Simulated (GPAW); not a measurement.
# Pd chain with one S atom in line: current against bias, fitted and tested on a withheld row

System: Pd chain with one S atom in line, 14 Pd and 1 S in the cell. Cell as run: a = 9.000, b = 9.000, c = 36.932 Å, angles 90.0, 90.0, 90.0°, 15 atoms. From the study “Settings that the conductance of a Pd chain with one S atom in line needs”.

Method: GPAW LCAO, PAW setups; Landauer transmission from Green's functions with principal layers (ASE), zero bias; GPAW LCAO, PAW setups; Landauer transmission from Green's functions with principal layers (ASE), zero bias (GPAW 26.7.0). Settings shared by all rows: szp(dzp) basis, PBE, grid spacing 0.2 Å, smearing width 0.1 eV, energies (-3, 3, 0.075) eV, broadening 0.0001 eV, 1×1×2 SCF mesh, 9 k-points along the leads, period 12.5 Å, temperature 200 K. The geometry was built from estimated bond lengths and not relaxed, so the numbers describe this model structure. The run had no spin polarisation, so a magnetic state, which chains and small molecules with open shells often have, wasn't tested. The currents use the zero-bias T(E) throughout, which holds only while the bias is small against the distance to the nearest feature. Within about eight thermal energies of the Fermi level ln T(E) bends sharply from one computed energy to the next, or the lead's channel count changes, so the thermal averages, above all the thermopower, rest on an interpolation that may be rough.

Current through one cell, from the zero-bias transmission. not self-consistent under bias; the bias window is split evenly.

Results; the value marked ? is withheld:

```tsv
bias (V)	current (μA)
0.1	10.0
0.2	19.5
0.5	?
1	88.5
1.5	121.6
2	154.2
```

Q: Fit the rows given and predict the current at bias = 0.5 V.

**Law.** With a transmission fixed at zero bias and a window split evenly, the current is odd in the bias: the first term is the conductance and the next ones follow the change of the transmission across the window. In symbols, I = c1 V + c3 V³ + c5 V⁵, with current in μA.

**Fit.** Least squares on 5 rows gives c1 = 97.507, c3 = -10.177 and c5 = 1.269.

```tsv
bias (V)	computed	fit	computed − fit
0.1	10.0	9.74	0.26
0.2	19.5	19.42	0.08
1	88.5	88.60	-0.10
1.5	121.6	121.55	0.05
2	154.2	154.21	-0.01
```

In this fit the linear term is a conductance of 1.26 G₀ (G₀ = 77.48 μS).

**Prediction.** At bias = 0.5 V the law predicts 47.52 μA. The computed value is 46.6 μA, 0.92 below the prediction (1.9 % of it). The row lies between fitted rows, so this is an interpolation. The miss is 7 times the rms residual of the fit, 0.13.

Measured cost: 4.3 min on 2 threads of Intel Xeon Platinum 8259CL at 2.50GHz (Skylake/Cascade Lake), shared host (GPAW, transmission, PBE, LCAO, Pd14S, 15 atoms, k-mesh 1×1×2, basis szp(dzp), transverse mesh 1×1).

[Logs are printed without paths, hosts, clocks, repeated set-up lines and the standing remarks that a program may print on its own settings, such as how far it seeks lower states.]

[Hosts, paths, dates, database ids (printed as entryN), source tags and the programs' standing remarks are cut or masked in the printed files.]
